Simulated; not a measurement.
# Σ13 (111) twist boundary in Si (156 atoms): a short ab initio trajectory

How do the atoms of Σ13 (111) twist boundary in Si (156 atoms) move, and what local order do they keep?

Program: an electronic-structure code. Level of theory: Kohn-Sham DFT, PBE, PAW (set soft_2), plane waves. Results are calculated unless marked as measured.

**1. The starting structure**

The cell holds 156 atoms: 156 Si. Its edges and angles: a = 13.846 Å, b = 13.846 Å, c = 18.565 Å, α = 90.0°, β = 90.0°, γ = 120.0°. It derives from Si (diamond-structure). Diamond-structure Si (a = 5.431 Å); two grains turned against each other by 27.80 deg about [111]; 1 x 1 coincidence cells, 1 lattice periods a grain, two boundaries a cell, upper grain shifted by [0.67, 0.586] of the boundary cell and opened by 0 Å, one atom of each pair nearer than 1.293 Å removed; annealed from 600 K for 3 ps and minimised with a classical potential (one cell length free). Regions: lower grain, 78 atoms (78 Si); upper grain, 78 atoms (78 Si).

Before any run, some limits are plain. The host structure and its lattice constant were typed by rule, without a check against the phase diagram. Only the Γ point is sampled, in a cell whose shortest periodic width is 12 Å.

**2. Single point at the start**

The forces at the start show how far the geometry lies from a minimum of this functional.

The input, input.yaml:

```yaml
crystal:
  lattice:
    - [13.84639, 0.0, 0.0]
    - [-6.92319, 11.99132, 0.0]
    - [0.0, 0.0, 18.56474]
  atoms:
    - { symbol: Si, position: [0.92241, 0.67744, 0.44147] }
    - { symbol: Si, position: [0.92318, 0.67715, 0.0634] }
    - { symbol: Si, position: [0.82374, 0.37039, 0.44999] }
    - { symbol: Si, position: [0.82452, 0.3701, 0.07192] }
    - { symbol: Si, position: [0.9627, 0.54611, 0.11223] }
    - { symbol: Si, position: [0.96433, 0.54839, 0.23846] }
    - { symbol: Si, position: [0.7698, 0.07349, 0.44999] }
    - { symbol: Si, position: [0.76874, 0.07271, 0.07192] }
    - { symbol: Si, position: [0.88619, 0.24995, 0.11534] }
    - { symbol: Si, position: [0.88808, 0.2459, 0.24128] }
    - { symbol: Si, position: [0.93971, 0.11463, 0.27492] }
    - { symbol: Si, position: [0.94037, 0.11301, 0.40115] }
    - { symbol: Si, position: [0.6868, 0.74609, 0.44799] }
    - { symbol: Si, position: [0.67496, 0.76261, 0.06091] }
    - { symbol: Si, position: [0.80656, 0.93453, 0.11223] }
    - { symbol: Si, position: [0.80722, 0.93291, 0.23846] }
    - { symbol: Si, position: [0.6123, 0.46111, 0.45248] }
    - { symbol: Si, position: [0.59578, 0.43275, 0.06539] }
    - { symbol: Si, position: [0.73378, 0.62523, 0.09297] }
    - { symbol: Si, position: [0.73134, 0.62448, 0.22514] }
    - { symbol: Si, position: [0.85884, 0.80163, 0.2721] }
    - { symbol: Si, position: [0.86073, 0.79759, 0.39804] }
    - { symbol: Si, position: [0.52684, 0.12743, 0.44999] }
    - { symbol: Si, position: [0.52713, 0.1285, 0.07192] }
    - { symbol: Si, position: [0.64728, 0.31032, 0.11534] }
    - { symbol: Si, position: [0.65133, 0.31625, 0.24128] }
    - { symbol: Si, position: [0.7826, 0.49915, 0.27492] }
    - { symbol: Si, position: [0.78422, 0.50143, 0.40115] }
    - { symbol: Si, position: [0.58691, 0.01104, 0.11534] }
    - { symbol: Si, position: [0.58098, 0.00915, 0.24128] }
    - { symbol: Si, position: [0.70679, 0.19044, 0.28104] }
    - { symbol: Si, position: [0.70679, 0.19044, 0.40613] }
    [... 118 atom lines left out ...]
    - { symbol: Si, position: [0.73378, 0.78262, 0.59297] }
    - { symbol: Si, position: [0.73134, 0.78094, 0.72514] }
    - { symbol: Si, position: [0.7826, 0.95752, 0.77492] }
    - { symbol: Si, position: [0.78422, 0.95686, 0.90115] }
    - { symbol: Si, position: [0.85884, 0.73129, 0.7721] }
    - { symbol: Si, position: [0.86073, 0.73722, 0.89804] }
kpoints:
  mp_grid: { grid: [1, 1, 1] }
hamiltonian:
  xc: pbe
scf:
  occupations: { method: gaussian, width: 0.025 }
output:
  forces: true
```

Started as:

```sh
dft run input.yaml --threads 4 --pin off --max-ram 8192MiB --backend cpu --events-out ev --progress --plain --runs-dir out
```

Numbers of over 12 decimals in the logs are rounded to 6 here.

What it wrote:

```text
Warning: the atoms were moved onto the symmetric positions of the space group found under crystal.symmetry.tolerance 1.0e-5 (fractional; no operation is sought that the atoms, as they stand in a round, miss by more than twice it, and no atom is moved by as much as it), and the run uses the moved positions. [...]
Engine: dft, x86_64-unknown-linux-gnu
Pseudopotentials: kind: paw
Pseudopotential: Si, paw, valence charge 4, recommended cutoff 420 eV (normal), Si.paw
[... 5 lines on functional and potentials left out ...]
Crystal: 156 atoms, lattice volume = 3082.424 Å³
Basis set: ecut = 420 eV, 60225 PW (Γ), exchange–correlation on 192×192×250 points (8 copies of the dense FFT grid, shifted against one another)
Bands: 468, of which v1, the nominal top of the filled ones, is band 312 counted from 1 (311 counted from 0)
Symmetry: 12 space group operations
Space group: P-3c1 (ITA 165), of the structure as read, at distance tolerance 1.5e-4 Å
k-points: 1
[... 3 lines on functional and potentials left out ...]
Initial density: superposition of atomic densities (neutral atoms: chi_scale 0, normalization atom), corrected by the library's trained network
Initial wavefunctions: pseudopotential atomic-orbital guess
Functional: x = pbe(κ = 0.804, μ = 0.219515), c = pbe(β = 0.066725)
SCF iter   1: F=—  HF=-99164.582483 eV  |F-HF|=—  |Δ(HF+E_count)|=         —  Δρ=2.43e-3  dr2=4.71e-1  ethr=1.77e-3  ⟨swp⟩=6.0  Hψ=2170  notcnv=0  defer=83
preconditioner: auto → Resta (q_TF=auto, 2.091 Å⁻¹)  ε∞=5.7  [insulator: Δε(μ)=0.182 eV  Ē_g=7.683 eV  σ=0.025 eV  W_gap=1.00  n_scr=474 (ndim 8)  ℏωp=16.7 eV  f_vac=0.000  D(μ)=0.00/eV (n_scr^D=0)  ε∞_Penn≈5.7]
SCF iter   2: F=—  HF=-99164.539743 eV  |F-HF|=—  |Δ(HF+E_count)|=   4.27e-2  Δρ=1.33e-3  dr2=1.04e-1  ethr=7.56e-5  ⟨swp⟩=2.0  Hψ=540  notcnv=0  defer=128
SCF iter   3: F=—  HF=-99164.530018 eV  |F-HF|=—  |Δ(HF+E_count)|=   9.73e-3  Δρ=2.21e-4  dr2=2.29e-3  ethr=1.66e-5  ⟨swp⟩=2.0  Hψ=513  notcnv=0  defer=21
automatic band count: iteration 3 solves 361 bands in place of 468: the levels show a gap, and the empty bands left out lie too high to hold charge; the band table lists the bands solved (type scf.n_extra_bands for more)
SCF iter   4: F=—  HF=-99164.530619 eV  |F-HF|=—  |Δ(HF+E_count)|=   6.02e-4  Δρ=5.39e-5  dr2=1.46e-4  ethr=3.67e-7  ⟨swp⟩=2.0  Hψ=635  notcnv=0  defer=21
SCF iter   5: F=—  HF=-99164.530757 eV  |F-HF|=—  |Δ(HF+E_count)|=   1.38e-4  Δρ=1.38e-5  dr2=1.31e-5  ethr=2.34e-8  ⟨swp⟩=2.0  Hψ=636  notcnv=0  defer=21
SCF iter   6: F=—  HF=-99164.530557 eV  |F-HF|=—  |Δ(HF+E_count)|=   2.00e-4  Δρ=3.22e-6  dr2=4.61e-7  ethr=2.10e-9  ⟨swp⟩=2.0  Hψ=634  notcnv=0  defer=21
SCF iter   7: F=-99164.530557 eV  HF=-99164.530557 eV  |F-HF|=1.40e-8  |Δ(HF+E_count)|=   4.90e-7  Δρ=6.93e-7  dr2=2.18e-8  ethr=1.60e-11  ⟨swp⟩=5.0  Hψ=1280  notcnv=0
SCF 1 converged in 7 iterations: F = -99164.530557 eV  dr2 = 2.18e-8
  greatest PAW one-centre occupation: 0.654 electrons in one spin orbital (limit 2), on the Si atom at site 96 (counted from 0), in its partial waves of l = 0
SCF converged after 7 iterations
Free energy (F): -99164.530557 eV
Harris-Foulkes:  -99164.530557 eV  (|F-HF|=1.40e-8)
Internal energy: -99164.530557 eV  (E = F + TS)
E sigma→0 (E₀):  -99164.530557 eV
Entropy (-TS):   -0.000000 eV (-0.000 meV/atom)
Fermi energy:    6.645005 eV
--- Per-component energies (eV) ---
  E_band       = 825.068108
  E_kinetic    = 6277.850378
  E_local      = -4023.446247  (includes V_loc(G=0)·N_el)
  E_nonlocal   = 4041.754194
  E_hartree    = 1095.207724
  E_xc         = -8602.493334
  E_vxc        = -7283.120168  (∫ρ·V_xc dr)
  E_paw        = -79985.590178  (= ΣΔE_a)
  E_vpaw       = -378.387247  (= ΣTr[D̂ρ^β])
  E_aug_tail   = 0.000962  (compensation charges beyond the density's cutoff)
  E_ewald      = -17967.814057
  E_smearing   = -0.000000  (= −TS)
  E_closure    = 0.000000  (closes the sum)
  Σ components = -99164.530557   (vs F -99164.530557, Δ=0.00e0)
--- Forces (eV/Å), atoms counted from 1 ---
  atom   1  Si    -0.09232074    -0.09519524     0.14171844
  atom   2  Si    -0.03962018     0.01657390     0.01572050
  atom   3  Si     0.03962018    -0.01657390    -0.01572050
  atom   4  Si     0.09232074     0.09519524    -0.14171844
  atom   5  Si     0.09212356    -0.00985906     0.20205653
  atom   6  Si    -0.02832122    -0.11916203     0.09141998
  atom   7  Si    -0.03416351    -0.02602513    -0.01572050
  atom   8  Si     0.03628113    -0.12754973    -0.14171844
  atom   9  Si     0.08157404     0.10977943     0.02169680
  atom  10  Si     0.00530762     0.21248112     0.13627909
  atom  11  Si     0.08903673    -0.08410791    -0.09141998
  atom  12  Si     0.05459997     0.07485181    -0.20205653
  atom  13  Si    -0.60245801     0.17576405    -0.01744266
  atom  14  Si     0.15990561    -0.08151653     0.19105253
[...]
atom 155  Si    -0.18666782     0.10164411    -0.13627909
  atom 156  Si    -0.13585881    -0.01575542    -0.02169680
  max |Σ_I F_I| component: 5.93e-16 eV/Å
```

Wall time 14 s (4 threads of Intel Xeon 6975P-C (Granite Rapids), shared host); peak memory 4 GiB; 51 s of CPU time.

Reading the cycles: dr2 is the Hartree energy of the density residual (eV), the measure of convergence; HF is the Harris–Foulkes estimate of the energy, which meets the free energy F at convergence.

The program notes that positions were snapped to a detected symmetry.

Read from the output:

* free energy: -99164.5306 eV
* free energy per atom: -635.6701 eV/atom
* SCF cycles: 7
* r.m.s. force component: 0.1611 eV/Å
* longest force: 0.6278 eV/Å
* Fermi energy: 6.645 eV

The r.m.s. force component of 0.16 eV/Å sets the starting point.

Neighbours are counted within 2.68 Å (Si-Si).

Length of the force by element and coordination:

```
element  coordination  atoms  mean length of the force (eV/Å)  spread   least   most
     Si           all    156                            0.233   0.154  0.0457  0.628
     Si             3     12                            0.628       0   0.628  0.628
     Si             4    144                            0.200   0.108  0.0457  0.496
```

**3. Dynamics started at 900 K**

A Nosé–Hoover thermostat steers the temperature while disturbing the dynamics little. The time step is 2.0 fs.

Edit input.yaml of step 2 so:

```diff
@@ -15 +15,8 @@
   forces: true
+md:
+  timestep: 2.0
+  n_steps: 94
+  ensemble: nvt_nose_hoover
+  temperature: 900
+  initial_velocities: maxwell_boltzmann
+  seed: 2277
```

What it wrote:

```text
Warning: md: disabling space-group detection — thermal motion breaks the input geometry's symmetry, so no spatial operation reduces the k-mesh or symmetrises the density; time reversal is kept, so that k and −k are solved as one point where they differ and the mesh holds both, and exact exchange and, on two spinor components, a DFT+U term hold to it where the run has them: [...]
[...]
Crystal: 156 atoms, lattice volume = 3082.424 Å³
Basis set: ecut = 420 eV, 60225 PW (Γ), exchange–correlation on 192×192×250 points (8 copies of the dense FFT grid, shifted against one another)
Bands: 468, of which v1, the nominal top of the filled ones, is band 312 counted from 1 (311 counted from 0)
Symmetry: 1 space group operations
k-points: 1
[...]
SCF iter   1: F=—  HF=-99164.582473 eV  |F-HF|=—  |Δ(HF+E_count)|=         —  Δρ=2.43e-3  dr2=4.71e-1  ethr=1.77e-3  ⟨swp⟩=6.0  Hψ=2170  notcnv=0  defer=83
[...]
SCF iter   8: F=-99164.530553 eV  HF=-99164.530553 eV  |F-HF|=2.75e-8  |Δ(HF+E_count)|=   5.43e-9  Δρ=6.72e-7  dr2=4.75e-8  ethr=1.60e-11  ⟨swp⟩=3.0  Hψ=1164  notcnv=0
SCF 1 converged in 8 iterations: F = -99164.530553 eV  dr2 = 4.75e-8
[...]
md step     0: t =     0.00 fs  T =   900.0 K  F+E_penalty+E_count = -99164.53055288 eV  E_kin = 18.031770 eV  conserved = -99146.49878303 eV  (8 SCF iters)
[...]
md step     1: t =     2.00 fs  T =   887.3 K  F+E_penalty+E_count = -99164.27550737 eV  E_kin = 17.778273 eV  conserved = -99146.49725944 eV  (8 SCF iters)
[...]
md step     2: t =     4.00 fs  T =   848.7 K  F+E_penalty+E_count = -99163.49661837 eV  E_kin = 17.004571 eV  conserved = -99146.49233951 eV  (8 SCF iters)
md step     3: t =     6.00 fs  T =   788.1 K  F+E_penalty+E_count = -99162.27244539 eV  E_kin = 15.789273 eV  conserved = -99146.48449641 eV  (8 SCF iters)
md step     4: t =     8.00 fs  T =   711.6 K  F+E_penalty+E_count = -99160.72769987 eV  E_kin = 14.256931 eV  conserved = -99146.47454569 eV  (8 SCF iters)
md step     5: t =    10.00 fs  T =   627.1 K  F+E_penalty+E_count = -99159.02007451 eV  E_kin = 12.564655 eV  conserved = -99146.46362873 eV  (4 SCF iters)
md step     6: t =    12.00 fs  T =   543.2 K  F+E_penalty+E_count = -99157.32195515 eV  E_kin = 10.883734 eV  conserved = -99146.45313792 eV  (3 SCF iters)
md step     7: t =    14.00 fs  T =   468.1 K  F+E_penalty+E_count = -99155.79855529 eV  E_kin = 9.377975 eV  conserved = -99146.44449869 eV  (3 SCF iters)
md step     8: t =    16.00 fs  T =   408.4 K  F+E_penalty+E_count = -99154.58576311 eV  E_kin = 8.181984 eV  conserved = -99146.43887428 eV  (3 SCF iters)
md step     9: t =    18.00 fs  T =   368.5 K  F+E_penalty+E_count = -99153.77220177 eV  E_kin = 7.383747 eV  conserved = -99146.43688436 eV  (3 SCF iters)
md step    10: t =    20.00 fs  T =   350.2 K  F+E_penalty+E_count = -99153.38962905 eV  E_kin = 7.015373 eV  conserved = -99146.43846643 eV  (8 SCF iters)
md step    11: t =    22.00 fs  T =   352.1 K  F+E_penalty+E_count = -99153.41361299 eV  E_kin = 7.053780 eV  conserved = -99146.44295505 eV  (4 SCF iters)
md step    12: t =    24.00 fs  T =   370.9 K  F+E_penalty+E_count = -99153.77336553 eV  E_kin = 7.430214 eV  conserved = -99146.44932598 eV  (4 SCF iters)
md step    13: t =    26.00 fs  T =   401.6 K  F+E_penalty+E_count = -99154.36728073 eV  E_kin = 8.045294 eV  conserved = -99146.45647150 eV  (3 SCF iters)
md step    14: t =    28.00 fs  T =   438.5 K  F+E_penalty+E_count = -99155.08006023 eV  E_kin = 8.785660 eV  conserved = -99146.46341173 eV  (4 SCF iters)
md step    15: t =    30.00 fs  T =   476.1 K  F+E_penalty+E_count = -99155.79818686 eV  E_kin = 9.539089 eV  conserved = -99146.46940477 eV  (3 SCF iters)
md step    16: t =    32.00 fs  T =   509.4 K  F+E_penalty+E_count = -99156.42200482 eV  E_kin = 10.206416 eV  conserved = -99146.47396190 eV  (3 SCF iters)
md step    17: t =    34.00 fs  T =   534.5 K  F+E_penalty+E_count = -99156.87393989 eV  E_kin = 10.709742 eV  conserved = -99146.47682664 eV  (3 SCF iters)
md step    18: t =    36.00 fs  T =   548.9 K  F+E_penalty+E_count = -99157.10310187 eV  E_kin = 10.997145 eV  conserved = -99146.47794203 eV  (4 SCF iters)
md step    19: t =    38.00 fs  T =   551.2 K  F+E_penalty+E_count = -99157.08677029 eV  E_kin = 11.044366 eV  conserved = -99146.47740322 eV  (4 SCF iters)
md step    20: t =    40.00 fs  T =   541.7 K  F+E_penalty+E_count = -99156.82931618 eV  E_kin = 10.853950 eV  conserved = -99146.47541990 eV  (8 SCF iters)
md step    21: t =    42.00 fs  T =   521.7 K  F+E_penalty+E_count = -99156.35915198 eV  E_kin = 10.452422 eV  conserved = -99146.47227351 eV  (4 SCF iters)
md step    22: t =    44.00 fs  T =   493.4 K  F+E_penalty+E_count = -99155.72429010 eV  E_kin = 9.886028 eV  conserved = -99146.46829158 eV  (3 SCF iters)
md step    23: t =    46.00 fs  T =   460.0 K  F+E_penalty+E_count = -99154.98700960 eV  E_kin = 9.215549 eV  conserved = -99146.46382935 eV  (3 SCF iters)
[...]
md step    87: t =   174.00 fs  T =   617.6 K  F+E_penalty+E_count = -99153.78400216 eV  E_kin = 12.373048 eV  conserved = -99146.45517115 eV  (5 SCF iters)
md step    88: t =   176.00 fs  T =   630.8 K  F+E_penalty+E_count = -99153.96513803 eV  E_kin = 12.638218 eV  conserved = -99146.45657589 eV  (4 SCF iters)
md step    89: t =   178.00 fs  T =   642.9 K  F+E_penalty+E_count = -99154.12098445 eV  E_kin = 12.880234 eV  conserved = -99146.45772700 eV  (3 SCF iters)
md step    90: t =   180.00 fs  T =   652.7 K  F+E_penalty+E_count = -99154.23024410 eV  E_kin = 13.077527 eV  conserved = -99146.45848639 eV  (8 SCF iters)
md step    91: t =   182.00 fs  T =   659.6 K  F+E_penalty+E_count = -99154.27778897 eV  E_kin = 13.214544 eV  conserved = -99146.45877271 eV  (3 SCF iters)
md step    92: t =   184.00 fs  T =   663.0 K  F+E_penalty+E_count = -99154.25603677 eV  E_kin = 13.283174 eV  conserved = -99146.45857179 eV  (4 SCF iters)
md step    93: t =   186.00 fs  T =   663.0 K  F+E_penalty+E_count = -99154.16530833 eV  E_kin = 13.283174 eV  conserved = -99146.45793139 eV  (3 SCF iters)
[...]
md step    94: t =   188.00 fs  T =   659.9 K  F+E_penalty+E_count = -99154.01323903 eV  E_kin = 13.221647 eV  conserved = -99146.45694109 eV  (8 SCF iters)
SCF converged after 8 iterations
Free energy (F): -99154.013239 eV
[...]
Internal energy: -99154.003687 eV  (E = F + TS)
E sigma→0 (E₀):  -99154.008463 eV
Entropy (-TS):   -0.009552 eV (-0.061 meV/atom)
Fermi energy:    6.536895 eV
[...]
--- Forces (eV/Å), atoms counted from 1 ---
  atom   1  Si    -0.62976977    -0.27368755    -0.76129611
  atom   2  Si    -0.18885650    -0.24404333     0.36835521
  atom   3  Si    -0.17581957    -0.27766921     0.42166084
  atom   4  Si     0.33743017    -0.99316424     2.09321641
  atom   5  Si     0.25521097     1.36387284    -0.33200336
  atom   6  Si    -0.44824455     0.89872759     0.83772396
  atom   7  Si     0.57713192     1.11945063    -0.70590401
  atom   8  Si     0.68958107    -0.53089606     0.87682083
  atom   9  Si    -1.56670327     0.53864358    -1.27691688
  atom  10  Si    -0.05972107     0.31359226     1.02595007
  atom  11  Si     0.63425170    -0.61236903     1.07606215
  atom  12  Si     0.11511655    -0.57436443     0.65676239
  atom  13  Si     1.26763547    -0.88786885    -0.68172784
  atom  14  Si    -0.31404517    -0.33836156     0.24897616
[...]
atom 155  Si    -0.15390676     0.27112783     0.16687640
  atom 156  Si     0.28913815    -0.84808771    -0.51397867
  max |Σ_I F_I| component: 6.90e-6 eV/Å
--- MD trajectory: 94 steps, t = 0.0 → 188.0 fs ---
  final state: T = 659.9 K   F+E_penalty+E_count = -99154.01323903 eV   E_kin = 13.221647 eV
  conserved energy: peak-to-peak 6.190e-2 eV (3.968e-4 eV/atom) over 188.0 fs
```

The job ended after 16 min (4 threads; peak memory 4.3 GiB).

The program notes that it switched symmetry off.

Rows from the run:

```
time (fs)  T (K)  potential (meV/atom)  conserved (meV/atom)
      0.0    900                   0.0                  0.00
     12.0    543                  46.2                  0.29
     26.0    402                  65.1                  0.27
     38.0    551                  47.7                  0.14
     50.0    391                  70.8                  0.28
     62.0    375                  74.9                  0.29
     76.0    555                  54.5                  0.18
     88.0    518                  61.6                  0.30
    100.0    630                  49.5                  0.25
    112.0    748                  37.1                  0.19
    126.0    637                  54.6                  0.31
    138.0    682                  51.6                  0.23
    150.0    671                  56.1                  0.25
    162.0    580                  70.7                  0.31
    176.0    631                  67.7                  0.27
    188.0    660                  67.4                  0.27
```

Mean square displacement from the first frame to the last: Si 0.19 Å².

Table of mean square displacement, Si by time lag:

```
time lag (fs)  mean square displacement, Si (Å²)
          2.0                             2.0e-4
          4.0                             8.1e-4
          8.0                            0.00318
         12.0                            0.00695
         16.0                             0.0119
         20.0                             0.0178
         24.0                             0.0244
         28.0                             0.0315
         32.0                             0.0387
         36.0                             0.0460
         40.0                             0.0532
         44.0                             0.0600
         48.0                             0.0665
         50.0                             0.0696
         54.0                             0.0756
         58.0                             0.0814
         62.0                             0.0872
         66.0                             0.0929
         70.0                             0.0989
         74.0                              0.105
         78.0                              0.112
         82.0                              0.118
         86.0                              0.126
         90.0                              0.133
         94.0                              0.140
```

Over the second half of 188 fs the temperature averages 653 K with swings of 51 K r.m.s. The conserved energy stays within 0.40 meV/atom, peak to peak. The atoms reach a mean square displacement of 0.19 Å² at the end; the farthest move is 0.79 Å. The mean temperature of 653 K lies well off the 900 K of the input, so the thermostat hasn't yet brought the run to equilibrium. The count of bonds goes from 318 in the first frame to 314 in the last, by one set of cutoffs: 11 pairs passed out of them and 7 came within. The run spans 0.19 ps, too short for its means to be equilibrium values.

(Continued in part 2 of 2.)

[Logs are printed without paths, hosts, clocks, repeated set-up lines and the standing remarks that a program may print on its own settings, such as how far it seeks lower states.]

[Hosts, paths, dates, database ids (printed as entryN), source tags and the programs' standing remarks are cut or masked in the printed files.]
